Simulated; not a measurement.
## Quasiparticle gap of GeH (hydrogen-terminated (001) film, symmetric dihydride, 4 layers)

Aim: the quasiparticle gap of GeH (hydrogen-terminated (001) film, symmetric dihydride, 4 layers), starting from PBEsol.

Method: PBEsol, then G0W0 on it, plane waves, PAW.

**1. Starting point**

The cell holds 8 atoms: 4 Ge and 4 H. Cell: a = 4.001 Å, b = 4.001 Å, c = 35.300 Å, α = 90.0°, β = 90.0°, γ = 90.0°. It derives from Ge. Vacuum lies along c.

The structure was relaxed with PBEsol (ions only). The runs that relaxed it are not among those shown. The Coulomb interaction is cut off across the vacuum.

**2. The PBEsol band structure**

Levels along a band path, at the cheap level, show where the edges lie and whether the meshes to come will hold them.

This step: DFT, PBEsol, plane waves, PAW; PAW set soft_1.

input.yaml reads:

```yaml
crystal:
  lattice:
    - [4.000810168, 0.0, 0.0]
    - [0.0, 4.000810168, 0.0]
    - [0.0, 0.0, 35.3]
  atoms:
    - { symbol: Ge, position: [0.0, 0.0, 0.4410317727] }
    - { symbol: Ge, position: [1.0, 0.5, 0.4800650384] }
    - { symbol: Ge, position: [0.5, 0.5, 0.5199349616] }
    - { symbol: Ge, position: [0.5, 1.0, 0.5589682273] }
    - { symbol: H, position: [0.3043042595, 1.0, 0.4145219567] }
    - { symbol: H, position: [0.6956957405, 1.0, 0.4145219567] }
    - { symbol: H, position: [0.1956957405, 1.0, 0.5854780433] }
    - { symbol: H, position: [0.8043042595, 0.0, 0.5854780433] }
  periodic: [true, true, false]
kpoints:
  mp_grid: { grid: [6, 6, 1] }
  band_path:
    path: [[0, 0, 0], [0.5, 0, 0], [0.5, 0.5, 0], [0, 0.5, 0], [0, 0, 0]]
    npoints: 10
hamiltonian:
  xc: pbesol
  pseudopotentials: { kind: paw, paw: { folder: soft_1 }, xc_functional: pbe }
scf:
  occupations: { method: fermi_dirac, width: 0.02 }
  n_extra_bands: 6
output:
  eigenvalues: true
  write_density: true
  write_potential: true
  elf: true
  volumetric_format: npy
```

Run with:

```console
> dft run input.yaml --threads 3 --pin off --max-ram 92160MiB --backend cuda --events-out ev --progress --plain --runs-dir out --devices 1 --max-vram 13GiB
```

Numbers of over 12 decimals in the logs are rounded to 6 here.

Log:

```text
scf.n_extra_bands = 6 over 30 filled bands (N_el = 60.0): the run solves 36 bands
GPUs: using 1 of 1 available (devices: 1).
Engine: dft, x86_64-unknown-linux-gnu
Pseudopotentials: kind: paw
Pseudopotential: Ge, paw, valence charge 14, recommended cutoff 420 eV (normal), soft_1/Ge.paw
Pseudopotential: H, paw, valence charge 1, recommended cutoff 420 eV (normal), soft_1/H.paw
Functional definition: PBEsol
  exchange = pbesol_x
  correlation = pbesol_c
device memory: the entry about to start is reckoned to put 6.2 GiB on a device that reports 59.8 GiB free (of which the cap on the GPU budget leaves the run 13.0 GiB)
GPU FFT provider: cuFFT
GPU libraries: cuBLAS 13.8.2, cuFFT 12.4.0, cuSOLVER 12.3.4
Crystal: 8 atoms, lattice volume = 565.029 Å³
Basis set: ecut = 420 eV, 11037 PW (Γ)
Bands: 36, of which v1, the nominal top of the filled ones, is band 30 counted from 1 (29 counted from 0)
Symmetry: 8 space group operations
Space group: Pmma (ITA 51), of the structure as read, at distance tolerance 8.3e-5 Å
k-points: 16 of 36
Non-local potential: Ge, projectors of the file, l = 0: 2, l = 1: 2, l = 2: 3, l = 3: 1
Non-local potential: H, projectors of the file, l = 0: 2, l = 1: 1
PAW form: soft (Blöchl's): semilocal exchange-correlation on the pseudo side does not see the compensation charge
PAW frozen core: Ge, regenerated for the run's functional, and the local potential with it (the file was generated under x = pbe(κ = 0.804, μ = 0.219515), c = pbe(β = 0.066725))
PAW one-centre angular grid: Ge, 590 points (default); XC on 64 Gauss nodes
PAW one-centre angular grid: H, 110 points (default); XC on 64 Gauss nodes
Initial density: superposition of atomic densities (neutral atoms: chi_scale 0, normalization atom)
Initial wavefunctions: pseudopotential atomic-orbital guess
GPU buffer pool allocated for 174960 grid points (all kernels)
GPU transforms: local potential and band sums: pruned to the plane-wave sphere, on 27×27×240
Functional: x = pbesol(κ = 0.804, μ = 0.123457), c = pbesol(β = 0.046)
SCF iter   1: F=—  HF=-17076.308138 eV  |F-HF|=—  |Δ(HF+E_count)|=         —  Δρ=2.63e-2  dr2=3.35e0  ethr=3.10e-3  ⟨swp⟩=11.9  Hψ=3061  notcnv=0
preconditioner: auto → Resta (q_TF=auto, 1.877 Å⁻¹)  ε∞=1.3  [insulator: Δε(μ)=1.919 eV  Ē_g=21.502 eV  σ=0.020 eV  W_gap=1.00  n_scr=64 (ndim 8)  ℏωp=12.1 eV  f_vac=0.746  D(μ)=0.00/eV (n_scr^D=0)  ε∞_Penn≈1.3  vacuum switching on, ρ_ref=3.4e-2 e/Å³]
SCF iter   2: F=—  HF=-17075.468906 eV  |F-HF|=—  |Δ(HF+E_count)|=   8.39e-1  Δρ=1.07e-2  dr2=6.28e-1  ethr=3.10e-3  ⟨swp⟩=3.0  Hψ=955  notcnv=0  defer=27
SCF iter   3: F=—  HF=-17075.391381 eV  |F-HF|=—  |Δ(HF+E_count)|=   7.75e-2  Δρ=3.52e-3  dr2=3.54e-1  ethr=1.05e-3  ⟨swp⟩=4.5  Hψ=957  notcnv=0  defer=28
SCF iter   4: F=—  HF=-17075.307955 eV  |F-HF|=—  |Δ(HF+E_count)|=   8.34e-2  Δρ=1.00e-3  dr2=2.86e-3  ethr=5.90e-4  ⟨swp⟩=3.8  Hψ=948  notcnv=0  defer=27
SCF iter   5: F=—  HF=-17075.307882 eV  |F-HF|=—  |Δ(HF+E_count)|=   7.29e-5  Δρ=2.00e-4  dr2=1.78e-4  ethr=4.77e-6  ⟨swp⟩=3.7  Hψ=1189  notcnv=0  defer=26
SCF iter   6: F=—  HF=-17075.307929 eV  |F-HF|=—  |Δ(HF+E_count)|=   4.78e-5  Δρ=3.89e-5  dr2=6.41e-6  ethr=2.96e-7  ⟨swp⟩=2.1  Hψ=1031  notcnv=0  defer=26
SCF iter   7: F=—  HF=-17075.308104 eV  |F-HF|=—  |Δ(HF+E_count)|=   1.74e-4  Δρ=1.26e-5  dr2=5.84e-7  ethr=1.07e-8  ⟨swp⟩=2.9  Hψ=1140  notcnv=0  defer=26
SCF iter   8: F=-17075.308104 eV  HF=-17075.308104 eV  |F-HF|=1.12e-8  |Δ(HF+E_count)|=   3.50e-7  Δρ=3.18e-6  dr2=4.17e-8  ethr=1.67e-10  ⟨swp⟩=14.6  Hψ=2822  notcnv=0
SCF 1 converged in 8 iterations: F = -17075.308104 eV  dr2 = 4.17e-8
  greatest PAW one-centre occupation: 0.998 electrons in one spin orbital (limit 2), on the Ge atom at site 3 (counted from 0), in its partial waves of l = 2
device memory: the entry about to start is reckoned to put 4.3 GiB on a device that reports 60.0 GiB free (of which the cap on the GPU budget leaves the run 13.0 GiB)
NSCF: frozen V_eff on 41 k-points
WARN: The output density's exchange-correlation potential varies sharply where the density is thin. Do not read a vacuum level from v_tot or v_xc, or from such a field of the output density. On a cell that repeats whose density bears no net charge and no dipole along the vacuum's axis use v_es (v_loc + v_h of the components); under efield.dipole_correction with no amplitude use v_es + v_field, which holds any externa [...]
SCF converged after 8 iterations
Free energy (F): -17075.308104 eV
Harris-Foulkes:  -17075.308104 eV  (|F-HF|=1.12e-8)
Internal energy: -17075.308104 eV  (E = F + TS)
E sigma→0 (E₀):  -17075.308104 eV
Fermi energy:    -4.115301 eV
--- Per-component energies (eV) ---
  E_band       = -1343.303173
  E_kinetic    = 424.682784
  E_local      = -148434.597817  (includes V_loc(G=0)·N_el)
  E_nonlocal   = 883.436222
  E_hartree    = 73631.886192
  E_xc         = -318.191501
  E_vxc        = -304.685773  (∫ρ·V_xc dr)
  E_paw        = -7895.337474  (= ΣΔE_a)
  E_vpaw       = -1175.911239  (= ΣTr[D̂ρ^β])
  E_aug_tail   = -0.003657  (compensation charges beyond the density's cutoff)
  E_ewald      = 64629.145395
  E_core_change = 3.671751  (= ΣΔE_core)
  E_smearing   = -0.000000  (= −TS)
  E_closure    = -0.000000  (closes the sum)
  Σ components = -17075.308104   (vs F -17075.308104, Δ=0.00e0)
--- Band table (eV; the first three rows and the last of 16) ---
  k-point 0: bands = [... 26 lower, -6.6281, -6.5425, -5.0808, -5.0699, -3.1786, -3.0232, -2.7931, -0.7618 (-0.7618°), ... 2 higher]
  k-point 1: bands = [... 26 lower, -6.5865, -6.4833, -6.2097, -5.1309, -2.9559, -1.7910, -1.4367 (-1.4367°), -1.2561 (-1.2561°), ... 2 higher]
  k-point 2: bands = [... 26 lower, -6.7070, -6.5037, -6.4379, -5.3433, -2.9699, -2.3133, -0.9269 (-0.9269°), -0.2062 (-0.2062°), ... 2 higher]
  k-point 15: bands = [... 26 lower, -7.5359, -7.5359, -7.4758, -7.4758, -2.1141, -2.1141, -1.8951, -1.8951, ... 2 higher]
  ° read free of the cell's end (the report's vacuum.weakly_bound_levels)
```

The job ended after 19 s (1 × NVIDIA H100 80GB HBM3 (shared by 6 runs) with 3 threads of AMD EPYC 7R13 (Zen 3), shared host; peak memory 1.1 GiB).

Reading the cycles: dr2 is the Hartree energy of the density residual (eV), the measure of convergence; HF is the Harris–Foulkes estimate of the energy, which meets the free energy F at convergence.

Numbers from this step:

| Item | Value |
| --- | --- |
| filled bands | 30 |
| gap | 1.891 eV |
| valence top at | Γ |
| conduction bottom at | Γ |
| least direct gap | 1.891 eV |
| cell height | 35.30 Å |
| thickness between outer atoms | 6.035 Å |
| ionisation potential (top face) | 5.070 eV |
| electron affinity (top face) | 3.179 eV |

The gap is direct, at Γ.

The electronic bands at the labelled points (eV, zero at the top of the highest nominally filled band):

```
  point  band 27  band 28  band 29  band 30  band 31  band 32  band 33  band 34
      Γ    -1.56    -1.47    -0.01     0.00     1.89     2.05     2.28     4.31
halfway    -2.15    -1.21    -0.62    -0.03     2.05     2.58     3.60     5.06
      X    -1.52    -1.52    -0.44    -0.44     2.34     2.34     4.19     4.19
halfway    -2.21    -2.21    -1.71    -1.71     3.03     3.03     4.28     4.28
      S    -2.47    -2.47    -2.41    -2.41     2.96     2.96     3.17     3.17
halfway    -2.86    -2.31    -1.77    -1.76     3.23     3.39     3.58     3.96
      Y    -1.69    -1.34    -1.29    -0.49     1.95     2.76     4.33     5.03
halfway    -1.85    -1.44    -1.25    -0.15     2.15     2.94     4.03     4.78
      Γ    -1.56    -1.47    -0.01     0.00     1.89     2.05     2.28     4.31
```

Valence density in the ca plane at fractional y = 0.000, with atoms of Ge and H within 0.2 Å of it. It is the smooth field of the valence electrons, not physical close to the nuclei.

Ten steps, logarithmic in the rise over the least value, from '0' (0 e/Å³) to '9' (36 e/Å³), each cell a mean:
```
00000012687310000000001110000000000000000000
00000012343100000000012320000000000000000000
00000123211000000001112320000000000000000000
00000123110000000012343210000000000000000000
00000011100000000014885210000000000000000000
00000011000000000015995210000000000000000000
00000022100000000013663210000000000000000000
00000133210000000001222220000000000000000000
00000122222100000000112321000000000000000000
00000012465210000000001210000000000000000000
00000012798310000000000100000000000000000000
```
Columns run along c (16.0 Å, from fractional 0.35 to 0.80 of the cell), rows up along a (4.0 Å). Atoms in or near the plane, at fractional coordinates: Ge at (0.44, 0.00), Ge at (0.56, 0.50), H at (0.41, 0.30), H at (0.41, 0.70), H at (0.59, 0.20), H at (0.59, 0.80).

ELF in the ca plane at fractional y = 0.000, with atoms of Ge and H within 0.2 Å of it. It is the smooth field of the valence electrons, not physical close to the nuclei.

Ten even steps from '0' (0.00 × 1e-1) to '9' (9.98 × 1e-1), each cell a mean:
```
00012454211343100000136775200000000000000000
00136898533442000012379999730000000000000000
00158999864321000133469999841000000000000000
00137999963110001344336898520000000000000000
00013566521000001443222554200000000000000000
00001344310000002442232443100000000000000000
00025899852100001343224676310000000000000000
00158999964210000234458999731000000000000000
00148999744432000023479999841000000000000000
00014676322443100001258997410000000000000000
00001343241344100000013432100000000000000000
```
Columns run along c (16.0 Å, from fractional 0.35 to 0.80 of the cell), rows up along a (4.0 Å). Atoms in or near the plane, at fractional coordinates: Ge at (0.44, 0.00), Ge at (0.56, 0.50), H at (0.41, 0.30), H at (0.41, 0.70), H at (0.59, 0.20), H at (0.59, 0.80).

**3. The quasiparticle correction**

G0W0 replaces the xc potential by the self-energy, built once from these orbitals. Only a window of levels is corrected, while the sums run over the empty bands that the input names. This step takes PAW set soft_1 files.

This step: G0W0 on PBEsol, plane waves, PAW; PAW set soft_1.

input.yaml, the sections that differ from step 2:

```yaml
kpoints:
  mp_grid: { grid: [4, 4, 1] }
scf:
  occupations: { method: fixed }
  convergence: { dr2_threshold: 1.0e-10 }
gw:
  n_empty_bands: 833
  ecut_chi: 75.0
  qp_bands: [v2, c2]
  qp_kpoints: band_edges
  screening: { model: contour_deformation }
# crystal, hamiltonian: as in step 2
# output: removed
```

Log:

```text
GPUs: using 1 of 1 available (devices: 1).
[...]
GPU FFT provider: cuFFT
GPU libraries: cuBLAS 13.8.2, cuFFT 12.4.0, cuSOLVER 12.3.4
Crystal: 8 atoms, lattice volume = 565.029 Å³
Basis set: ecut = 420 eV, 11037 PW (Γ)
Bands: 38, of which v1, the nominal top of the filled ones, is band 30 counted from 1 (29 counted from 0)
Symmetry: 8 space group operations
[...]
k-points: 9 of 16
[...]
GPU buffer pool allocated for 174960 grid points (all kernels)
[...]
SCF iter   1: F=—  HF=-17076.184374 eV  |F-HF|=—  |Δ(HF+E_count)|=         —  Δρ=2.65e-2  dr2=3.41e0  ethr=3.10e-3  ⟨swp⟩=5.6  Hψ=1294  notcnv=0  defer=50
[...]
SCF iter  11: F=-17075.171854 eV  HF=-17075.171854 eV  |F-HF|=4.37e-11  |Δ(HF+E_count)|=  1.75e-10  Δρ=3.79e-8  dr2=8.00e-12  ethr=1.00e-12  ⟨swp⟩=17.1  Hψ=1894  notcnv=0
SCF 1 converged in 11 iterations: F = -17075.171854 eV  dr2 = 8.00e-12
[...]
NSCF: frozen V_eff on 9 k-points
the band table was solved once the SCF had ended and its energy, with any forces and stress, was formed, with the checks that follow a solve (1685 applications of the Hamiltonian). They found nothing against the state; the energy, forces and stress were not computed again (output.eigenvalues in the input reference)
[...]
G₀W₀ screening: q 1/9
[... further progress lines ...]
SCF converged after 11 iterations
Free energy (F): -17075.171854 eV
[...]
Internal energy: -17075.171854 eV  (E = F + TS)
E sigma→0 (E₀):  -17075.171854 eV
Fermi energy:    -5.042300 eV
[...]
--- Band table (eV; the first three rows and the last of 9) ---
  k-point 0: bands = [... 26 lower, -6.6004, -6.5206, -5.0533, -5.0423, -3.1557, -3.0011, -2.7698, -0.7422 (-0.7421°), ... 4 higher]
  k-point 1: bands = [... 26 lower, -6.8983, -6.4930, -6.2906, -5.1880, -2.8969, -2.1078, -1.0132 (-1.0132°), -0.2814 (-0.2815°), ... 4 higher]
  k-point 2: bands = [... 26 lower, -6.7329, -6.3852, -6.3384, -5.5266, -3.0963, -2.2902, -0.7180, -0.0187, ... 4 higher]
  k-point 8: bands = [... 26 lower, -7.5137, -7.5137, -7.4491, -7.4491, -2.0937, -2.0937, -1.8706, -1.8706, ... 4 higher]
  ° read free of the cell's end (the report's vacuum.weakly_bound_levels)
--- G₀W₀: contour deformation, 6 samples at zero and on the imaginary axis and 1 off it, 16 q-points, 833 empty bands' worth ---
  eigenvalues of the whole cell's RPA ε∞ on this k-mesh (on a slab, of 1 + 4πα/V) = 1.1741, 4.0135, 4.3845; static W/v taken at q = 0 is 0.446442
  bands read: the sum over 863 bands ends inside a degenerate multiplet in 3 slots, whose members it reads at an even weight; the widest, k=6: bands 863 to 864 (counted from 1) at 1/2 each
  gw.qp_kpoints: band_edges: 6 of 9 stored k-points solved, in 1 pass; an edge of the gap read off the rows below is read off those points alone
    valence top: of the k-points left out ik 4 came nearest to being solved in a further pass, in band 30 (counted from 1, as in the quasiparticle table): it holds the edge there only if its correction is more favourable than any solved in that band by at least 0.909 eV; those differ by 0.145 eV
    conduction bottom: of the k-points left out ik 7 came nearest to being solved in a further pass, in band 31 (counted from 1, as in the quasiparticle table): it holds the edge there only if its correction is more favourable than any solved in that band by at least 0.946 eV; those differ by 0.327 eV
    ik  band        ε_KS         Σx   Σc(E_QP)       V_xc       Z   E_QP_lin       E_QP  E_QP is
     0    29     -5.0533   -15.2549     1.0573   -13.7112  0.7397    -5.5468    -5.5397  root
     0    30     -5.0423   -16.1010     1.4771   -13.9906  0.7371    -5.6881    -5.6756  root
     0    31     -3.1557    -9.4239    -3.5271   -13.6231  0.7517    -2.4696    -2.4837  root
     0    32     -3.0011    -7.4554    -3.4847   -11.3244  0.7507    -2.6124    -2.6167  root
     1    29     -6.2906   -14.8896     1.4201   -12.9394  0.7286    -6.8299    -6.8206  root
     1    30     -5.1880   -16.0016     1.4418   -13.9566  0.7365    -5.8025    -5.7911  root
     1    31     -2.8969    -8.7052    -3.6757   -12.9375  0.7472    -2.3308    -2.3404  root
     1    32     -2.1078    -6.8281    -3.4838   -10.7938  0.7575    -1.6187    -1.6259  root
     2    29     -6.3384   -16.9633     2.4342   -13.6264  0.7191    -7.2738    -7.2411  root
     2    30     -5.5266   -15.4183     1.2445   -13.6816  0.7365    -6.0260    -6.0188  root
     2    31     -3.0963    -8.4652    -3.5533   -12.5621  0.7525    -2.5438    -2.5528  root
     2    32     -2.2902    -8.0819    -3.5758   -12.2473  0.7491    -1.6896    -1.7006  root
     3    29     -5.6713   -15.5574     1.4566   -13.4924  0.7348    -6.2914    -6.2796  root
     3    30     -5.0687   -15.4393     1.0925   -13.8588  0.7391    -5.5637    -5.5566  root
     3    31     -2.9962    -8.2118    -3.4520   -12.1245  0.7499    -2.5292    -2.5355  root
     3    32     -2.4662    -8.9017    -3.5824   -13.0687  0.7471    -1.8706    -1.8817  root
     6    29     -5.4831   -15.5112     1.2663   -13.7271  0.7350    -6.0093    -6.0009  root
     6    30     -5.4831   -15.5112     1.2663   -13.7271  0.7350    -6.0093    -6.0009  root
     6    31     -2.7121    -8.8866    -3.5140   -12.9471  0.7474    -2.1564    -2.1656  root
     6    32     -2.7121    -8.8866    -3.5140   -12.9471  0.7474    -2.1564    -2.1656  root
     8    29     -7.4491   -14.7017     1.8638   -12.2741  0.7126    -8.0255    -8.0129  root
     8    30     -7.4491   -14.7017     1.8638   -12.2741  0.7126    -8.0255    -8.0129  root
     8    31     -2.0937    -6.5051    -3.5364   -10.3866  0.7501    -1.7450    -1.7486  root
     8    32     -2.0937    -6.5051    -3.5364   -10.3866  0.7501    -1.7450    -1.7486  root
```

Run time: 40 s. Hardware: 1 × NVIDIA H100 80GB HBM3 (shared by 6 runs) with 3 threads; peak memory 3.6 GiB; 67 s of CPU time.

This step gave:

| Property | Result |
| --- | --- |
| bands summed | 863 |
| plane waves in the screening matrix | 797 |
| q-points in the mesh | 16 |
| G0W0 gap on the mesh | 2.923 eV |
| k of the valence top | 0, 0, 0 |
| k of the conduction bottom | 0, 0, 0 |
| starting gap on the mesh | 1.887 eV |
| Z at the valence top | 0.7397 |
| Z at the conduction bottom | 0.7507 |
| least direct G0W0 gap on the computed points | 2.923 eV |

The gap on the mesh goes from 1.89 eV to 2.92 eV, a correction of +1.04 eV, though a band edge has moved to another state.

Limits: finite bands, cutoff and mesh; coarse mesh for a sheet; no spin-orbit coupling. v1 is the top filled band, c1 the lowest empty one. Levels before and after the correction, in eV, zero at the valence-band top of each column:

```
           conduction bottom  valence top
Kohn-Sham               1.89         0.00
     G0W0               2.92         0.00
```

```
           level  occupation  energy (eV)
Kohn-Sham   Γ v2           2       -0.011
Kohn-Sham   Γ v1           2        0.000
Kohn-Sham   Γ c1           0        1.887
Kohn-Sham   Γ c2           0        2.041
     G0W0   Γ v2           2        0.000
     G0W0   Γ v1           2       -0.136
     G0W0   Γ c1           0        3.056
     G0W0   Γ c2           0        2.923
```

The parts of the quasiparticle energy at the two band edges (eV; QP = start + Σx + Σc − Vxc):

```
 run               edge  start      Σx     Σc     Vxc     Z     QP
G0W0        valence top  -5.05  -15.25   1.06  -13.71  0.74  -5.54
G0W0  conduction bottom  -3.00   -7.46  -3.48  -11.32  0.75  -2.62
```

 Where G0W0 reorders the edges (G0W0), the two states listed lie further apart at the start than the starting gap.

(Part 1 of 2 ends here.)

[Paths, hosts, dates, memory and timing lines, banners, echoed tables and standing remarks are left out of the program output.]

[Logs are printed without paths, hosts, clocks, repeated set-up lines and the standing remarks that a program may print on its own settings, such as how far it seeks lower states.]

[Runs of the session that timed out or met a known fault of the program may be left out.]

[Cells called generated may have been cut or substituted from an entry of the Crystallography Open Database or the Materials Project.]

[Hosts, paths, dates, database ids (printed as entryN), source tags and the programs' standing remarks are cut or masked in the printed files.]
